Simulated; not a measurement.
# λ, α²F and ρ(T) of Re2W in the C11b ordering

Aim: how strongly do electrons couple to phonons in Re2W in the C11b ordering, and what resistivity does that give?

Calculated with an electronic-structure code; DFT PBEsol, scalar-relativistic, plane waves, PAW.

The structure was built from a prototype and need not be the compound's stable phase.

## 1. Set-up

The structure is tetragonal, space group I4/mmm (No. 139). Conventional cell: a = 3.111 Å, b = 3.111 Å, c = 9.334 Å, α = 90.00°, β = 90.00°, γ = 90.00°. W has 8 Re at 2.69 Å nearest. Nearest to Re lie 4 W at 2.69 Å and 4 Re at 2.69 Å. Farther neighbours are not listed.

Structure file:

```cif
data_structure
_symmetry_space_group_name_H-M 'I4/mmm'
_symmetry_Int_Tables_number 139
_cell_length_a 3.1114
_cell_length_b 3.1114
_cell_length_c 9.3343
_cell_angle_alpha 90.000
_cell_angle_beta 90.000
_cell_angle_gamma 90.000
_cell_volume 90.37
loop_
_atom_site_label
_atom_site_type_symbol
_atom_site_symmetry_multiplicity
_atom_site_Wyckoff_symbol
_atom_site_fract_x
_atom_site_fract_y
_atom_site_fract_z
_atom_site_occupancy
W1 W 2 a 0.00000 0.00000 0.00000 1
Re1 Re 4 e 0.00000 0.00000 0.33333 1
```

## 2. Rough relaxation

Large forces or a large pressure at the start call for a first relaxation with loose thresholds.

Input file input.yaml:

```yaml
crystal:
  lattice:
    - [3.11144, 0.0, 0.0]
    - [0.0, 3.11144, 0.0]
    - [1.55572, 1.55572, 4.66715]
  atoms:
    - { symbol: W, position: [0.0, 0.0, 0.0] }
    - { symbol: Re, position: [0.66666667, 0.66666667, 0.66666667] }
    - { symbol: Re, position: [0.33333333, 0.33333333, 0.33333333] }
kpoints:
  mp_grid: { grid: [6, 6, 6] }
hamiltonian:
  xc: pbesol
scf:
  occupations: { method: gaussian, width: 0.1 }
output:
  forces: true
  stress: true
  eigenvalues: true
relax:
  adjacent_minimum: "off"
  f_tol: 0.05
  max_steps: 80
  cell: { stress_tol: 0.5 }
```

Command:

```console
dft run input.yaml --threads 4 --pin off --max-ram 8192MiB --backend cpu --events-out ev --progress --plain --runs-dir out
```

Numbers of over 12 decimals in the logs are rounded to 6 here.

The program printed:

```text
The last accepted step is kept in <dir> (removed where the run ends without a failure and the disk answers)
Engine: dft, aarch64-unknown-linux-gnu
Pseudopotentials: kind: paw
Pseudopotential: W, paw, valence charge 14, recommended cutoff 420 eV (normal), W.paw
Pseudopotential: Re, paw, valence charge 15, recommended cutoff 420 eV (normal), Re.paw
Functional definition: PBEsol
  exchange = pbesol_x
  correlation = pbesol_c
Crystal: 3 atoms, lattice volume = 45.183 Å³
Basis set: ecut = 420 eV, 891 PW (Γ), exchange–correlation on 48×48×72 points (8 copies of the dense FFT grid, shifted against one another)
Bands: 27, of which v1, the nominal top of the filled ones, is band 22 counted from 1 (21 counted from 0)
Symmetry: 16 space group operations
Space group: I4/mmm (ITA 139), of the structure as read, at distance tolerance 3.6e-5 Å
k-points: 30 of 216
Non-local potential: W, projectors of the file, l = 0: 3, l = 1: 2, l = 2: 2, l = 3: 1
Non-local potential: Re, projectors of the file, l = 0: 3, l = 1: 2, l = 2: 2, l = 3: 1
PAW form: soft (Blöchl's): semilocal exchange-correlation on the pseudo side does not see the compensation charge
PAW frozen core: W, regenerated for the run's functional, and the local potential with it (the file was generated under x = pbe(κ = 0.804, μ = 0.219515), c = pbe(β = 0.066725))
PAW frozen core: Re, regenerated for the run's functional, and the local potential with it (the file was generated under x = pbe(κ = 0.804, μ = 0.219515), c = pbe(β = 0.066725))
PAW one-centre angular grid: W, 590 points (default); XC on 64 Gauss nodes
PAW one-centre angular grid: Re, 590 points (default); XC on 64 Gauss nodes
Initial density: superposition of atomic densities (neutral atoms: chi_scale 0, normalization atom), corrected by the library's trained network
Initial wavefunctions: pseudopotential atomic-orbital guess
Functional: x = pbesol(κ = 0.804, μ = 0.123457), c = pbesol(β = 0.046)
SCF iter   1: F=—  HF=-31730.530043 eV  |F-HF|=—  |Δ(HF+E_count)|=         —  Δρ=5.97e-3  dr2=1.79e-2  ethr=1.77e-3  ⟨swp⟩=5.1  Hψ=3097  notcnv=0
preconditioner: auto → Kerker (q_TF=auto, 2.716 Å⁻¹)  [metal: Δε(μ)=0.090 eV  Ē_g=5.488 eV  σ=0.100 eV  W_gap=0.44  n_scr=12 (ndim 8)  ℏωp=24.7 eV  f_vac=0.000  D(μ)=1.65/eV (n_scr^D=10)]
SCF iter   2: F=—  HF=-31730.529160 eV  |F-HF|=—  |Δ(HF+E_count)|=   8.82e-4  Δρ=3.27e-3  dr2=5.24e-3  ethr=4.06e-5  ⟨swp⟩=1.6  Hψ=1104  notcnv=0
SCF iter   3: F=—  HF=-31730.528589 eV  |F-HF|=—  |Δ(HF+E_count)|=   5.71e-4  Δρ=3.28e-4  dr2=5.12e-5  ethr=1.19e-5  ⟨swp⟩=2.0  Hψ=1022  notcnv=0
SCF iter   4: F=—  HF=-31730.528572 eV  |F-HF|=—  |Δ(HF+E_count)|=   1.75e-5  Δρ=5.87e-5  dr2=2.75e-6  ethr=1.16e-7  ⟨swp⟩=2.0  Hψ=1095  notcnv=0
iter 5 did not close the SCF: its close was put off for the readings that it lacked (scf_convergence_deferred on its scf_iter line)
SCF iter   5: F=-31730.528571 eV  HF=-31730.528571 eV  |F-HF|=3.98e-8  |Δ(HF+E_count)|=   6.28e-7  Δρ=1.44e-5  dr2=7.50e-8  ethr=6.26e-9  ⟨swp⟩=2.0  Hψ=1088  notcnv=0
SCF iter   6: F=-31730.528571 eV  HF=-31730.528571 eV  |F-HF|=1.70e-9  |Δ(HF+E_count)|=   1.82e-8  Δρ=2.44e-6  dr2=3.00e-9  ethr=1.71e-10  ⟨swp⟩=3.8  Hψ=2898  notcnv=0
SCF 1 converged in 6 iterations: F = -31730.528571 eV  dr2 = 3.00e-9
  greatest PAW one-centre occupation: 1.000 electrons in one spin orbital (limit 2), on the W atom at site 0 (counted from 0), in its partial waves of l = 0
relax step   1: F+E_penalty+E_count = -31730.52857102 eV  Δ(F+E_penalty+E_count) = +0.000e0 eV  max|allowed force component| = 6.267e-1 eV/Å  Δτ_max = 0.0000 Å  P = -1.668 GPa  Ω = 45.183 Å³  (6 SCF iters, dr2 threshold 1.00e-7 eV, accepted)
Crystal: 3 atoms, lattice volume = 44.409 Å³
Basis set: ecut = 420 eV, 867 PW (Γ), exchange–correlation on 48×48×72 points (8 copies of the dense FFT grid, shifted against one another)
Initial density: handed on by an earlier stage of this run
Initial wavefunctions: those handed on with the density
iter 1 solved again at ethr=1.55e-4 eV; its pass at ethr=3.10e-3 eV (dr2=6.80e-2 eV) is discarded
SCF iter   1: F=—  HF=-31730.524247 eV  |F-HF|=—  |Δ(HF+E_count)|=         —  Δρ=1.07e-2  dr2=6.85e-2  ethr=1.55e-4  ⟨swp⟩=1.0  Hψ=4204  notcnv=0
preconditioner: auto → Kerker (q_TF=auto, 2.724 Å⁻¹)  [metal: Δε(μ)=0.046 eV  Ē_g=5.604 eV  σ=0.100 eV  W_gap=0.26  n_scr=10 (ndim 8)  ℏωp=24.9 eV  f_vac=0.000  D(μ)=1.39/eV (n_scr^D=10)]
SCF iter   2: F=—  HF=-31730.515410 eV  |F-HF|=—  |Δ(HF+E_count)|=   8.84e-3  Δρ=6.15e-3  dr2=2.78e-2  ethr=1.55e-4  ⟨swp⟩=1.0  Hψ=811  notcnv=0
SCF iter   3: F=—  HF=-31730.508915 eV  |F-HF|=—  |Δ(HF+E_count)|=   6.50e-3  Δρ=8.45e-4  dr2=3.87e-4  ethr=6.33e-5  ⟨swp⟩=2.0  Hψ=1103  notcnv=0
SCF iter   4: F=—  HF=-31730.508789 eV  |F-HF|=—  |Δ(HF+E_count)|=   1.26e-4  Δρ=1.30e-4  dr2=5.93e-6  ethr=8.80e-7  ⟨swp⟩=2.0  Hψ=1116  notcnv=0
SCF iter   5: F=—  HF=-31730.508786 eV  |F-HF|=—  |Δ(HF+E_count)|=   2.12e-6  Δρ=2.51e-5  dr2=1.98e-7  ethr=1.35e-8  ⟨swp⟩=2.0  Hψ=1107  notcnv=0
SCF iter   6: F=-31730.508786 eV  HF=-31730.508786 eV  |F-HF|=1.36e-9  |Δ(HF+E_count)|=   4.21e-8  Δρ=3.65e-6  dr2=4.13e-9  ethr=4.49e-10  ⟨swp⟩=2.6  Hψ=2799  notcnv=0
SCF 2 converged in 6 iterations: F = -31730.508786 eV  dr2 = 4.13e-9
relax step   2: F+E_penalty+E_count = -31730.50878641 eV  Δ(F+E_penalty+E_count) = +1.978e-2 eV  max|allowed force component| = 6.999e-1 eV/Å  Δτ_max = 0.0548 Å  P = +5.840 GPa  Ω = 44.409 Å³  energy of the carried Pulay correction = +5.933e-4 eV  (6 SCF iters, dr2 threshold 3.00e-7 eV, rejected (line search))
Crystal: 3 atoms, lattice volume = 45.127 Å³
iter 1 solved again at ethr=5.09e-5 eV; its pass at ethr=3.10e-3 eV (dr2=2.24e-2 eV) is discarded
SCF iter   1: F=—  HF=-31730.557878 eV  |F-HF|=—  |Δ(HF+E_count)|=         —  Δρ=5.79e-3  dr2=2.27e-2  ethr=5.09e-5  ⟨swp⟩=1.1  Hψ=4098  notcnv=0
preconditioner: auto → Kerker (q_TF=auto, 2.717 Å⁻¹)  [metal: Δε(μ)=0.098 eV  Ē_g=5.504 eV  σ=0.100 eV  W_gap=0.45  n_scr=12 (ndim 8)  ℏωp=24.7 eV  f_vac=0.000  D(μ)=1.30/eV (n_scr^D=10)]
SCF iter   2: F=—  HF=-31730.555020 eV  |F-HF|=—  |Δ(HF+E_count)|=   2.86e-3  Δρ=3.32e-3  dr2=8.80e-3  ethr=5.09e-5  ⟨swp⟩=1.0  Hψ=811  notcnv=0
SCF iter   3: F=—  HF=-31730.553030 eV  |F-HF|=—  |Δ(HF+E_count)|=   1.99e-3  Δρ=4.72e-4  dr2=1.48e-4  ethr=2.00e-5  ⟨swp⟩=2.0  Hψ=1094  notcnv=0
SCF iter   4: F=—  HF=-31730.552978 eV  |F-HF|=—  |Δ(HF+E_count)|=   5.19e-5  Δρ=6.74e-5  dr2=1.00e-6  ethr=3.36e-7  ⟨swp⟩=2.0  Hψ=1115  notcnv=0
SCF iter   5: F=—  HF=-31730.552983 eV  |F-HF|=—  |Δ(HF+E_count)|=   4.68e-6  Δρ=1.42e-5  dr2=7.02e-8  ethr=2.28e-9  ⟨swp⟩=2.5  Hψ=1391  notcnv=0
SCF iter   6: F=-31730.552983 eV  HF=-31730.552983 eV  |F-HF|=4.33e-10  |Δ(HF+E_count)|=   1.48e-8  Δρ=2.21e-6  dr2=1.39e-9  ethr=6.82e-12  ⟨swp⟩=3.3  Hψ=3275  notcnv=0
SCF 3 converged in 6 iterations: F = -31730.552983 eV  dr2 = 1.39e-9
relax step   3: F+E_penalty+E_count = -31730.55298273 eV  Δ(F+E_penalty+E_count) = -2.441e-2 eV  max|allowed force component| = 4.462e-2 eV/Å  Δτ_max = 0.0316 Å  P = -0.910 GPa  Ω = 45.127 Å³  energy of the carried Pulay correction = +4.221e-5 eV  (6 SCF iters, accepted)
[...]
relax step   4: F+E_penalty+E_count = -31730.55351177 eV  Δ(F+E_penalty+E_count) = -5.290e-4 eV  max|allowed force component| = 1.842e-2 eV/Å  Δτ_max = 0.0012 Å  P = +0.541 GPa  Ω = 44.949 Å³  energy of the carried Pulay correction = +1.780e-4 eV  (6 SCF iters, dr2 threshold 3.00e-7 eV, accepted)
[...]
relax step   5: F+E_penalty+E_count = -31730.55369094 eV  Δ(F+E_penalty+E_count) = -1.792e-4 eV  max|allowed force component| = 1.765e-3 eV/Å  Δτ_max = 0.0001 Å  P = +0.002 GPa  Ω = 45.016 Å³  energy of the carried Pulay correction = +1.274e-4 eV  (6 SCF iters, dr2 threshold 3.00e-7 eV, accepted)
Initial wavefunctions: pseudopotential atomic-orbital guess (no wavefunctions were taken with the density)
iter 1 solved again at ethr=6.07e-9 eV; its pass at ethr=3.10e-3 eV (dr2=2.67e-6 eV) is discarded
SCF iter   1: F=—  HF=-31730.553563 eV  |F-HF|=—  |Δ(HF+E_count)|=         —  Δρ=1.84e-5  dr2=1.88e-8  ethr=6.07e-9  ⟨swp⟩=4.2  Hψ=5629  notcnv=0
preconditioner: auto → Kerker (q_TF=auto, 2.718 Å⁻¹)  [metal: Δε(μ)=0.071 eV  Ē_g=5.518 eV  σ=0.100 eV  W_gap=0.35  n_scr=12 (ndim 8)  ℏωp=24.8 eV  f_vac=0.000  D(μ)=1.32/eV (n_scr^D=10)]
SCF iter   2: F=—  HF=-31730.553564 eV  |F-HF|=—  |Δ(HF+E_count)|=   1.36e-6  Δρ=9.63e-6  dr2=5.01e-9  ethr=4.27e-11  ⟨swp⟩=2.1  Hψ=1160  notcnv=0
iter 3 did not close the SCF: its close was put off for the readings that it lacked (scf_convergence_deferred on its scf_iter line)
SCF iter   3: F=-31730.553564 eV  HF=-31730.553564 eV  |F-HF|=7.28e-12  |Δ(HF+E_count)|=   1.83e-9  Δρ=4.41e-7  dr2=3.08e-11  ethr=1.14e-11  ⟨swp⟩=2.5  Hψ=1403  notcnv=0
iter 4 did not close the SCF: its close was put off for the readings that it lacked (scf_convergence_deferred on its scf_iter line)
SCF iter   4: F=-31730.553564 eV  HF=-31730.553564 eV  |F-HF|=7.28e-12  |Δ(HF+E_count)|=  7.28e-12  Δρ=8.33e-8  dr2=1.18e-12  ethr=1.00e-12  ⟨swp⟩=1.0  Hψ=810  notcnv=0
iter 5 did not close the SCF: its close was put off for the readings that it lacked (scf_convergence_deferred on its scf_iter line)
SCF iter   5: F=-31730.553564 eV  HF=-31730.553564 eV  |F-HF|=7.28e-12  |Δ(HF+E_count)|=  7.28e-12  Δρ=1.39e-8  dr2=7.83e-14  ethr=1.00e-12  ⟨swp⟩=1.0  Hψ=810  notcnv=0
iter 6 did not close the SCF: its close was put off for the readings that it lacked (scf_convergence_deferred on its scf_iter line)
SCF iter   6: F=-31730.553564 eV  HF=-31730.553564 eV  |F-HF|=1.09e-11  |Δ(HF+E_count)|=  1.09e-11  Δρ=2.94e-9  dr2=3.60e-15  ethr=1.00e-12  ⟨swp⟩=1.0  Hψ=810  notcnv=0
SCF iter   7: F=-31730.553564 eV  HF=-31730.553564 eV  |F-HF|=3.64e-12  |Δ(HF+E_count)|=  1.09e-11  Δρ=9.23e-10  dr2=3.39e-16  ethr=1.00e-12  ⟨swp⟩=1.0  Hψ=1740  notcnv=0
SCF 6 converged in 7 iterations: F = -31730.553564 eV  dr2 = 3.39e-16
relax step   6: F+E_penalty+E_count = -31730.55356450 eV  Δ(F+E_penalty+E_count) = +1.264e-4 eV  max|allowed force component| = 1.738e-3 eV/Å  Δτ_max = 0.0000 Å  P = +0.001 GPa  Ω = 45.016 Å³  stress off target by 1.20e-2 GPa  SCF on the basis re-selected at this cell (its energy is not comparable with the rows above)  (7 SCF iters)
basis re-selected at this cell: Δ(F+E_penalty+E_count) = +1.264e-4 eV, ΔP = -0.000 GPa vs the last step (what re-selecting the basis moved, of the pressure what is left beyond the Pulay correction that the steps carried, after the strain that the cell walked since its last selection, with what the two solves' SCF thresholds leave and, on support functions, any second-order correction that the steps lacked; it is no m [...]
SCF converged after 7 iterations
Free energy (F): -31730.553564 eV
Harris-Foulkes:  -31730.553564 eV  (|F-HF|=3.64e-12)
Internal energy: -31730.546978 eV  (E = F + TS)
E sigma→0 (E₀):  -31730.550271 eV
Entropy (-TS):   -0.006587 eV (-2.196 meV/atom)
Fermi energy:    24.145228 eV
--- Per-component energies (eV) ---
  E_band       = -226.960628
  E_kinetic    = 1534.174460
  E_local      = -2119.886685  (includes V_loc(G=0)·N_el)
  E_nonlocal   = 105.176886
  E_hartree    = 759.675252
  E_xc         = -1068.259190
  E_vxc        = -847.433639  (∫ρ·V_xc dr)
  E_paw        = -25498.092576  (= ΣΔE_a)
  E_vpaw       = -418.341930  (= ΣTr[D̂ρ^β])
  E_aug_tail   = -0.000223  (compensation charges beyond the density's cutoff)
  E_ewald      = -5444.023217
  E_core_change = 0.688315  (= ΣΔE_core)
  E_smearing   = -0.006587  (= −TS)
  E_closure    = -0.000000  (closes the sum)
  Σ components = -31730.553564   (vs F -31730.553564, Δ=0.00e0)
--- Forces (eV/Å), atoms counted from 1 ---
  atom   1  W     -0.00000000     0.00000000     0.00000000
  atom   2  Re     0.00000000     0.00000000    -0.00173837
  atom   3  Re     0.00000000     0.00000000     0.00173837
  max |Σ_I F_I| component: 3.16e-30 eV/Å
--- Stress (GPa, compression-positive) ---
        0.008224       0.000000       0.000000
        0.000000       0.008224       0.000000
        0.000000       0.000000      -0.012009
  P = ⅓ Tr σ = 0.0015 GPa (0.015 kbar)
--- Band table (eV; the first three rows and the last of 30) ---
  k-point 0: bands = [... 18 lower, 21.8462, 21.8462, 23.7970, 23.7970, 24.4774, 24.4774, 25.1226, 25.4643, ... 1 higher]
  k-point 1: bands = [... 18 lower, 21.7962, 21.9305, 23.0503, 23.0503, 24.8630, 25.0327, 25.2566, 25.6016, ... 1 higher]
  k-point 2: bands = [... 18 lower, 21.6942, 22.3385, 22.4491, 22.4491, 23.8872, 23.9598, 25.6363, 26.9905, ... 1 higher]
  k-point 29: bands = [... 18 lower, 20.6501, 22.6198, 23.7485, 25.1161, 25.5263, 25.7354, 25.8287, 26.6409, ... 1 higher]
--- Relaxed structure (5 steps of the walk, 4 accepted, 1 SCFs on fresh bases) ---
  F+E_penalty+E_count = -31730.55356450 eV   max|allowed force component| = 1.738e-3 eV/Å   (the final SCF, on the basis selected at the relaxed cell)
  cell:  # Å, volume = 45.0157 Å³
    - [3.113446, 0, 0.0]
    - [0, 3.113446, 0.0]
    - [1.556723, 1.556723, 4.643887]
  atoms:
    - { symbol: W, position: [0, 0, 0] }
    - { symbol: Re, position: [0.663166, 0.663166, 0.673668] }
    - { symbol: Re, position: [0.336834, 0.336834, 0.326332] }
```

Run time: 3.8 s. Hardware: 4 threads of Arm Neoverse V2, shared host; peak memory 0.35 GiB; 13 s of CPU time.

The steps of the relaxation:

```csv
step,energy less that of the first step (eV),largest force component (eV/Å),pressure (GPa),volume (Å³)
1,0.0000,0.6267,-1.67,45.18
2,0.0198,0.6999,5.84,44.41
3,-0.0244,0.0446,-0.91,45.13
4,-0.0249,0.0184,0.54,44.95
5,-0.0251,0.0018,0.00,45.02
6*,-0.0250,0.0017,0.00,45.02
```

Relaxation steps marked * repeat the geometry before them on a plane-wave basis chosen anew for their cell, so energy and pressure can jump there. Relaxation step 2 was tried and not accepted.

The run keeps the 16 symmetry operations that it works with, so distortions that break them were not tested.

```csv
"conventional cell, symmetrised",before,after,change
a (Å),3.111,3.113,+0.1 %
b (Å),3.111,3.113,+0.1 %
c (Å),9.334,9.288,-0.5 %
volume (Å³/atom),15.06,15.01,-0.4 %
```

The atoms that moved most (Å, as changes of fractional coordinates times the final cell):

```csv
atom,dx,dy,dz,length
Re2,0.000,0.000,0.033,0.033
Re3,0.000,0.000,-0.033,0.033
```

Final coordinates:

```
W Re
1.0
     3.11345    0.00000    0.00000
     0.00000    3.11345    0.00000
     1.55672    1.55672    4.64389
W Re
1 2
Direct
  0.00000 0.00000 0.00000
  0.66317 0.66317 0.67367
  0.33683 0.33683 0.32633
```

This step gave:

* pressure: 0.001480 GPa
* volume per atom: 15.01 Å³
* metallic on mesh: yes
* gap on the k-mesh: 0 eV

The largest force is now 0.0017 eV/Å and the largest stress component 0.012 GPa.

(Continued in part 2 of 4.)

[Logs are printed without paths, hosts, clocks, repeated set-up lines and the standing remarks that a program may print on its own settings, such as how far it seeks lower states.]

[Hosts, paths, dates, database ids (printed as entryN), source tags and the programs' standing remarks are cut or masked in the printed files.]
